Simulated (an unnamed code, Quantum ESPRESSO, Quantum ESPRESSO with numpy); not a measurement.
# Quantum ESPRESSO and the unnamed code on the carriers of LaP (invented, zincblende type), part 3 of 4

Aim: do two plane-wave programs agree on the gap, masses and deformation potentials of LaP (invented, zincblende type)?

Quantum ESPRESSO 7.5 and the unnamed code; DFT PBE, scalar-relativistic, plane waves, SSSP efficiency pseudopotentials (the session's first sound run).

So far, gap (eV): step 4 (effective masses, Quantum ESPRESSO) 1.52. Also hole density-of-states mass at 300 K (m_e): step 5 (transport from the interpolated bands, Quantum ESPRESSO) 8.58.

### Step 6. Deformation potentials, Quantum ESPRESSO

Levels of different cells share no zero. Differences between bands need none; single edges are taken against the potential at the nuclei and a deep semicore band.

This step gave:

```
bulk modulus                            : 46.5 GPa
conduction volume potential             : 3.525 eV, from the deepest semicore band
valence volume potential                : 2.92 eV, from the deepest semicore band
C11                                     : 49.3 GPa
C12                                     : 45 GPa
C44                                     : 9.8 GPa
effective acoustic potentials           : 3.53 eV, electrons, as the scattering model takes them: the volume part, with a shear part where a uniaxial potential or b and d were obtained; below cubic symmetry the r.m.s. over the strain directions that were run, each counted once
volume deformation potential of the gap : 0.605 eV, dE_gap/dlnV
pressure coefficient of the gap         : -13 meV/GPa
```

Central differences at +-0.01; hydro per unit volume strain; trig: xy = yz = xz; mean over a degenerate set; potential at the nuclei: smooth potential under a Gaussian of 0.2 Å, mean over atoms; neither reference gives absolute potentials. Deformation, by row:

```csv
strain,band,point,kx (Å⁻¹),ky (Å⁻¹),kz (Å⁻¹),"dE/d(strain), from the electrostatic potential at the nuclei (eV)",the same from the deepest semicore band (eV),lowest branch less the mean (eV),highest branch less the mean (eV)
hydro,conduction,"(0,-0.61,-0.39)",-0.948,-0.216,0.216,2.871,3.711,-,-
hydro,conduction,W,-0.948,-0.474,0,2.686,3.525,-,-
hydro,conduction,"(0.07,0.42,0.65)",0.948,-0.286,0.151,2.835,3.674,-,-
hydro,valence,"(0.24,-0.5,-0.26)",-0.948,-0.462,0,2.081,2.92,-,-
zz,conduction,"(0,-0.61,-0.39)",-0.948,-0.216,0.216,3.367,4.198,-,-
zz,conduction,"(0,-0.61,-0.39)",-0.216,0.216,-0.948,1.891,2.723,-,-
zz,conduction,W,-0.948,-0.474,0,1.88,2.711,-,-
zz,conduction,W,-0.948,0,-0.474,4.315,5.146,-,-
zz,conduction,"(0.07,0.42,0.65)",0.948,-0.286,0.151,2.985,3.817,-,-
zz,conduction,"(0.07,0.42,0.65)",0.948,0.151,-0.286,3.696,4.527,-,-
zz,conduction,"(0.07,0.42,0.65)",-0.286,0.151,0.948,1.835,2.667,-,-
zz,valence,"(0.24,-0.5,-0.26)",-0.948,-0.462,0,3.061,3.893,-,-
zz,valence,"(0.24,-0.5,-0.26)",0.948,0,-0.462,0.133,0.964,-,-
zz,valence,"(0.24,-0.5,-0.26)",-0.462,0,-0.948,3.068,3.9,-,-
trig,conduction,"(0,-0.61,-0.39)",-0.948,-0.216,0.216,0.434,0.434,-,-
trig,conduction,"(0,-0.61,-0.39)",0.216,-0.948,0.216,-0.487,-0.488,-,-
trig,conduction,W,-0.948,-0.474,0,-0.007,-0.007,-,-
trig,conduction,"(0.07,0.42,0.65)",0.948,-0.286,0.151,0.365,0.364,-,-
trig,valence,"(0.24,-0.5,-0.26)",-0.948,-0.462,0,-0.025,-0.025,-,-
```

One per cent more volume, by uniform scaling, moves the gap of 1.52 eV by +6 meV.

### Step 7. Zone-centre phonons and dielectric response, Quantum ESPRESSO

The response to fields and displacements at Γ gives ε∞, the Born charges and the optical modes.

This step: DFT PBE, scalar-relativistic, plane waves, SSSP efficiency pseudopotentials (Quantum ESPRESSO 7.5).

Input file ph.in:

```
phonons
&inputph
   prefix = 'x'
   outdir = './tmp'
   fildyn = 'g.dyn'
   tr2_ph = 1.0d-16
   epsil = .true.
/
0.000000000 0.000000000 0.000000000
```

Input file scf.in:

```
&control
   calculation = 'scf'
   prefix = 'x'
   outdir = './tmp'
   pseudo_dir = './pseudo'
   tprnfor = .true.
   tstress = .true.
/
&system
   ibrav = 0
   nat = 2
   ntyp = 2
   ecutwfc = 45.0
   ecutrho = 360.0
   occupations = 'fixed'
   nbnd = 10
/
&electrons
   conv_thr = 1.0d-12
   mixing_beta = 0.7
   electron_maxstep = 100
/
ATOMIC_SPECIES
 La    138.9055  La.upf
 P      30.9738  P.upf
CELL_PARAMETERS angstrom
     0.000000000    3.314204401    3.314204401
     3.314204401    0.000000000    3.314204401
     3.314204401    3.314204401    0.000000000
ATOMIC_POSITIONS crystal
 La     0.000000000   0.000000000   0.000000000
 P      0.250000000   0.250000000   0.250000000
K_POINTS automatic
 6 6 6 0 0 0
```

Started as:

```console
$ OMP_NUM_THREADS=1 mpirun -n 4 ph.x -nk 4 -in ph.in > ph.out
```

The program printed:

```text
[banner, memory and clock lines left out]
Program PHONON v.7.5

     ./tmp/x.save/

     file La.upf: wavefunction(s)  6S 0P 5D 0D 4F 0F renormalized

     IMPORTANT: XC functional enforced from input :
     Exchange-correlation= PBE
                           (   1   4   3   4   0   0   0)
     Any further DFT definition will be discarded
     Please, verify this is what you really want

     G-vector sticks info

     negative rho (up, down):  8.813E-05 0.000E+00
     Reading collected, re-writing distributed wavefunctions in ./tmp/

     Number and degeneracy of irreps per q-point
       N         xq(1)         xq(2)         xq(3)   N irreps
       1   0.000000000   0.000000000   0.000000000       2
        3   3

     Calculation of q =    0.0000000   0.0000000   0.0000000

     phonons

     bravais-lattice index     =            0
     lattice parameter (alat)  =       8.8571  a.u.
     unit-cell volume          =     491.3200 (a.u.)^3
     number of atoms/cell      =            2
     number of atomic types    =            2
     kinetic-energy cut-off    =      45.0000  Ry
     charge density cut-off    =     360.0000  Ry
     convergence threshold     =      1.0E-16
     beta                      =       0.7000
     number of iterations used =            4
     Exchange-correlation= PBE
                           (   1   4   3   4   0   0   0)

     celldm(1)=    8.85713  celldm(2)=    0.00000  celldm(3)=    0.00000
     celldm(4)=    0.00000  celldm(5)=    0.00000  celldm(6)=    0.00000

     crystal axes: (cart. coord. in units of alat)
               a(1) = (  0.0000  0.7071  0.7071 )
               a(2) = (  0.7071  0.0000  0.7071 )
               a(3) = (  0.7071  0.7071  0.0000 )

     reciprocal axes: (cart. coord. in units 2 pi/alat)
               b(1) = ( -0.7071  0.7071  0.7071 )
               b(2) = (  0.7071 -0.7071  0.7071 )
               b(3) = (  0.7071  0.7071 -0.7071 )

     Atoms inside the unit cell:

     Cartesian axes

     site n.  atom      mass           positions (alat units)
        1  La    138.9055   tau(    1) = (    0.00000    0.00000    0.00000  )
        2  P      30.9738   tau(    2) = (    0.35355    0.35355    0.35355  )

     Computing dynamical matrix for
                    q = (   0.0000000   0.0000000   0.0000000 )

     25 Sym.Ops. (with q -> -q+G )

     G cutoff =  715.3673  (  56833 G-vectors)     FFT grid: ( 54, 54, 54)
     G cutoff =  357.6836  (  19987 G-vectors)  smooth grid: ( 40, 40, 40)
     number of k points=    16
                       cart. coord. in units 2pi/alat
        k(    1) = (   0.0000000   0.0000000   0.0000000), wk =   0.0092593
        k(    2) = (   0.1178511   0.1178511  -0.1178511), wk =   0.0740741
        k(    3) = (   0.2357023   0.2357023  -0.2357023), wk =   0.0740741
        k(    4) = (  -0.3535534  -0.3535534   0.3535534), wk =   0.0370370
        k(    5) = (   0.2357023   0.0000000  -0.0000000), wk =   0.0555556
        k(    6) = (   0.3535534   0.1178511  -0.1178511), wk =   0.2222222
        k(    7) = (  -0.2357023  -0.4714045   0.4714045), wk =   0.2222222
        k(    8) = (  -0.1178511  -0.3535534   0.3535534), wk =   0.2222222
        k(    9) = (   0.0000000  -0.2357023   0.2357023), wk =   0.1111111
        k(   10) = (   0.4714045   0.0000000  -0.0000000), wk =   0.0555556
        k(   11) = (  -0.1178511  -0.5892557   0.5892557), wk =   0.2222222
        k(   12) = (  -0.0000000  -0.4714045   0.4714045), wk =   0.1111111
        k(   13) = (  -0.7071068   0.0000000   0.0000000), wk =   0.0277778
        k(   14) = (  -0.2357023  -0.4714045   0.7071068), wk =   0.2222222
        k(   15) = (  -0.1178511  -0.3535534   0.5892557), wk =   0.2222222
        k(   16) = (  -0.7071068   0.2357023   0.0000000), wk =   0.1111111

     PseudoPot. # 1 for La read from file:
     ./pseudo/La.upf
     Pseudo is Projector augmented-wave + core cor, Zval = 11.0
     Shape of augmentation charge: BESSEL
     Using radial grid of 1101 points,  8 beta functions with:
                l(1) =   0
                l(2) =   0
                l(3) =   1
                l(4) =   1
                l(5) =   2
                l(6) =   2
                l(7) =   3
                l(8) =   3
     Q(r) pseudized with 0 coefficients

     PseudoPot. # 2 for P  read from file:
     ./pseudo/P.upf
     Pseudo is Ultrasoft + core correction, Zval =  5.0
     Using radial grid of 1147 points,  6 beta functions with:
                l(1) =   0
                l(2) =   0
                l(3) =   1
                l(4) =   1
                l(5) =   2
                l(6) =   2
     Q(r) pseudized with 0 coefficients

     Mode symmetry, T_d (-43m)  point group:

     Electric field:
     Dielectric constant
     Born effective charges as d Force / d E

     Atomic displacements:
     There are    2 irreducible representations

     Representation     1      3 modes -  To be done

     Representation     2      3 modes -  To be done

     Alpha used in Ewald sum =   2.8000

     negative rho (up, down):  8.813E-05 0.000E+00

     Electric Fields Calculation

      thresh= 1.000E-02 alpha_mix =  0.700 |ddv_scf|^2 =  3.307E-07

      thresh= 5.751E-05 alpha_mix =  0.700 |ddv_scf|^2 =  8.057E-08

      thresh= 2.839E-05 alpha_mix =  0.700 |ddv_scf|^2 =  1.143E-09

      thresh= 3.380E-06 alpha_mix =  0.700 |ddv_scf|^2 =  1.819E-10

      thresh= 1.349E-06 alpha_mix =  0.700 |ddv_scf|^2 =  8.805E-13

      thresh= 9.383E-08 alpha_mix =  0.700 |ddv_scf|^2 =  2.727E-14

      thresh= 1.651E-08 alpha_mix =  0.700 |ddv_scf|^2 =  7.622E-16

      thresh= 2.761E-09 alpha_mix =  0.700 |ddv_scf|^2 =  2.203E-17

     End of electric fields calculation

          Dielectric constant in cartesian axis

          (       7.948669262      -0.000000000      -0.000000000 )
          (       0.000000000       7.948669262      -0.000000000 )
          (      -0.000000000       0.000000000       7.948669262 )

          Effective charges (d Force / dE) in cartesian axis without acoustic sum rule applied (asr)

           atom    1  La    Mean Z*:        3.23088
      Ex  (        3.23088        0.00000       -0.00000 )
      Ey  (        0.00000        3.23088        0.00000 )
      Ez  (       -0.00000        0.00000        3.23088 )
           atom    2  P     Mean Z*:       -3.22388
      Ex  (       -3.22388        0.00000        0.00000 )
      Ey  (        0.00000       -3.22388        0.00000 )
      Ez  (        0.00000        0.00000       -3.22388 )

          Effective charges Sum: Mean:        0.00701
              0.00701        0.00000        0.00000
              0.00000        0.00701        0.00000
              0.00000        0.00000        0.00701

          Effective charges (d Force / dE) in cartesian axis with asr applied:
           atom    1  La    Mean Z*:        3.22738
      E*x (        3.22738       -0.00000       -0.00000 )
      E*y (       -0.00000        3.22738       -0.00000 )
      E*z (       -0.00000       -0.00000        3.22738 )
           atom    2  P     Mean Z*:       -3.22738
      E*x (       -3.22738        0.00000        0.00000 )
      E*y (        0.00000       -3.22738        0.00000 )
      E*z (        0.00000        0.00000       -3.22738 )

     Representation #   1 modes #   1   2   3

     Self-consistent Calculation

      thresh= 1.000E-02 alpha_mix =  0.700 |ddv_scf|^2 =  4.714E-08

      thresh= 2.171E-05 alpha_mix =  0.700 |ddv_scf|^2 =  1.340E-08

      thresh= 1.158E-05 alpha_mix =  0.700 |ddv_scf|^2 =  4.237E-11

      thresh= 6.509E-07 alpha_mix =  0.700 |ddv_scf|^2 =  3.341E-12

      thresh= 1.828E-07 alpha_mix =  0.700 |ddv_scf|^2 =  1.716E-14

      thresh= 1.310E-08 alpha_mix =  0.700 |ddv_scf|^2 =  3.517E-16

      thresh= 1.875E-09 alpha_mix =  0.700 |ddv_scf|^2 =  1.200E-17

     End of self-consistent calculation

     Convergence has been achieved

     Representation #   2 modes #   4   5   6

     Self-consistent Calculation

      thresh= 1.000E-02 alpha_mix =  0.700 |ddv_scf|^2 =  1.929E-07

      thresh= 4.392E-05 alpha_mix =  0.700 |ddv_scf|^2 =  4.296E-08

      thresh= 2.073E-05 alpha_mix =  0.700 |ddv_scf|^2 =  2.909E-10

      thresh= 1.706E-06 alpha_mix =  0.700 |ddv_scf|^2 =  1.293E-11

      thresh= 3.596E-07 alpha_mix =  0.700 |ddv_scf|^2 =  1.278E-13

      thresh= 3.575E-08 alpha_mix =  0.700 |ddv_scf|^2 =  2.192E-15

      thresh= 4.682E-09 alpha_mix =  0.700 |ddv_scf|^2 =  7.634E-17

     End of self-consistent calculation

     Convergence has been achieved

     Number of q in the star =    1
     List of q in the star:
          1   0.000000000   0.000000000   0.000000000

          Dielectric constant in cartesian axis

          (       7.948669262      -0.000000000      -0.000000000 )
          (       0.000000000       7.948669262      -0.000000000 )
          (      -0.000000000       0.000000000       7.948669262 )

          Effective charges (d Force / dE) in cartesian axis without acoustic sum rule applied (asr)

           atom    1  La    Mean Z*:        3.23088
      Ex  (        3.23088        0.00000       -0.00000 )
      Ey  (        0.00000        3.23088        0.00000 )
      Ez  (       -0.00000        0.00000        3.23088 )
           atom    2  P     Mean Z*:       -3.22388
      Ex  (       -3.22388        0.00000        0.00000 )
      Ey  (        0.00000       -3.22388        0.00000 )
      Ez  (        0.00000        0.00000       -3.22388 )

          Effective charges Sum: Mean:        0.00701
              0.00701        0.00000        0.00000
              0.00000        0.00701        0.00000
              0.00000        0.00000        0.00701

          Effective charges (d Force / dE) in cartesian axis with asr applied:
           atom    1  La    Mean Z*:        3.22738
      E*x (        3.22738       -0.00000       -0.00000 )
      E*y (       -0.00000        3.22738       -0.00000 )
      E*z (       -0.00000       -0.00000        3.22738 )
           atom    2  P     Mean Z*:       -3.22738
      E*x (       -3.22738        0.00000        0.00000 )
      E*y (        0.00000       -3.22738        0.00000 )
      E*z (        0.00000        0.00000       -3.22738 )

     Diagonalizing the dynamical matrix

     q = (    0.000000000   0.000000000   0.000000000 )

 **************************************************************************
     freq (    1) =      -0.049880 [THz] =      -1.663828 [cm-1]
     freq (    2) =      -0.049880 [THz] =      -1.663828 [cm-1]
     freq (    3) =      -0.049880 [THz] =      -1.663828 [cm-1]
     freq (    4) =       6.882236 [THz] =     229.566694 [cm-1]
     freq (    5) =       6.882236 [THz] =     229.566694 [cm-1]
     freq (    6) =       6.882236 [THz] =     229.566694 [cm-1]
 **************************************************************************

     Mode symmetry, T_d (-43m)  point group:

     freq (   1-   3) =         -1.7  [cm-1]   --> T_2  G_15 P_4   I+R
     freq (   4-   6) =        229.6  [cm-1]   --> T_2  G_15 P_4   I+R
```

This step gave:

```yaml
gamma_frequencies: -1.66, -1.66, -1.66, 229.6, 229.6, 229.6 cm⁻¹ (negative: imaginary), no sum rule, no LO-TO term
gamma_symmetry: T_2 G_15 P_4 I+R, T_2 G_15 P_4 I+R, T_2 G_15 P_4 I+R, T_2 G_15 P_4 I+R, T_2 G_15 P_4 I+R, T_2 G_15 P_4 I+R
```

ε∞:

```
7.95 0.00 0.00
0.00 7.95 0.00
0.00 0.00 7.95
```

Born charge (rows field, columns displacement), before the sum rule (e), principal values of the symmetric part by kind of site:

```csv
atom,atoms with these values,low,middle,high,mean
La1,1,3.23,3.23,3.23,3.23
P2,1,-3.22,-3.22,-3.22,-3.22
```

In full for P2:

```
-3.22  0.00  0.00
 0.00 -3.22  0.00
 0.00  0.00 -3.22
```

Normalised displacements of the dynamical-matrix file; no sum rule. Modes at Γ, with each element's share of the kinetic energy:

```csv
mode,frequency (cm⁻¹),symmetry,La %,P %
1,-1.7,T_2 G_15 P_4 I+R,82,18
2,-1.7,T_2 G_15 P_4 I+R,82,18
3,-1.7,T_2 G_15 P_4 I+R,82,18
4,229.6,T_2 G_15 P_4 I+R,18,82
5,229.6,T_2 G_15 P_4 I+R,18,82
6,229.6,T_2 G_15 P_4 I+R,18,82
```

Displacements in mode 4 (229.6 cm⁻¹), the largest set to 1:
```
La1 -0.22  0.19 -0.11
P2   1.00 -0.86  0.50
```

The ε∞ is isotropic, 7.95. Mean Born charge (rows field, columns displacement), before the sum rule: La1 3.23, P2 -3.22 e.

### Step 8. Modes, infrared intensities and the static constant, Quantum ESPRESSO

The dynamical matrix is diagonalised with the sum rule, and the modes' dipoles give the ionic part of the static constant.

Input file dynmat.in:

```
&input
   fildyn = 'g.dyn'
   asr = 'simple'
   fileig = 'dynmat.eig'
   lperm = .true.
/
```

Started as:

```console
$ dynmat.x -in dynmat.in > dynmat.out
```

The program printed:

```text
[banner, memory and clock lines left out]
Program DYNMAT v.7.5

     Reading Dynamical Matrix from file g.dyn
     ...Force constants read
     ...epsilon and Z* read
     A direction for q was not specified:TO-LO splitting will be absent

     Polarizability (A^3 units)
     multiply by 0.301548 for Clausius-Mossotti correction
        40.258691    0.000000   -0.000000
        -0.000000   40.258691    0.000000
        -0.000000   -0.000000   40.258691

     IR activities are in (D/A)^2/amu units

# mode   [cm-1]    [THz]      IR
    1      0.00    0.0000    0.0000
    2      0.00    0.0000    0.0000
    3      0.00    0.0000    0.0000
    4    229.59    6.8828    9.4885
    5    229.59    6.8828    9.4885
    6    229.59    6.8828    9.4885

Electronic dielectric permittivity tensor (relative, adimensional)
         7.948669    0.000000   -0.000000
        -0.000000    7.948669    0.000000
        -0.000000   -0.000000    7.948669

 ... with zone-center polar mode contributions
        13.222067    0.000000    0.000000
         0.000000   13.222067    0.000000
         0.000000    0.000000   13.222067
```

This step gave:

```
frequencies : 0, 0, 0, 229.6, 229.6, 229.6 cm⁻¹
```

Unit eigenvectors of the mass-weighted matrix after the sum rule; no LO-TO term. Modes at Γ, with each element's share of the kinetic energy:

```csv
mode,frequency (cm⁻¹),symmetry,La %,P %
1,0.0,T_2 G_15 P_4 I+R,82,18
2,0.0,T_2 G_15 P_4 I+R,82,18
3,0.0,T_2 G_15 P_4 I+R,82,18
4,229.6,T_2 G_15 P_4 I+R,18,82
5,229.6,T_2 G_15 P_4 I+R,18,82
6,229.6,T_2 G_15 P_4 I+R,18,82
```

Each mode apart, no LO-TO term. Infrared lines, with heights relative to the strongest:

```csv
position (cm⁻¹),lines merged,label,"IR intensity, relative"
230,3,T_2 G_15 P_4 I+R,100
```

ε₀ (ions relaxed, fixed cell):

```
13.22  0.00  0.00
 0.00 13.22  0.00
 0.00  0.00 13.22
```

The highest mode in this list at Γ, 229.6 cm⁻¹, is mostly motion of P (82 % of the kinetic energy). The infrared spectrum is led by the line at 230 cm⁻¹ (T_2 G_15 P_4 I+R).

(Part 3 of 4 ends here.)

[Launcher and loader lines and one remark on files are left out of these logs.]

[Logs are printed without paths, hosts, clocks, repeated set-up lines and the standing remarks that a program may print on its own settings, such as how far it seeks lower states.]

[Hosts, paths, dates, database ids (printed as entryN), source tags and the programs' standing remarks are cut or masked in the printed files.]
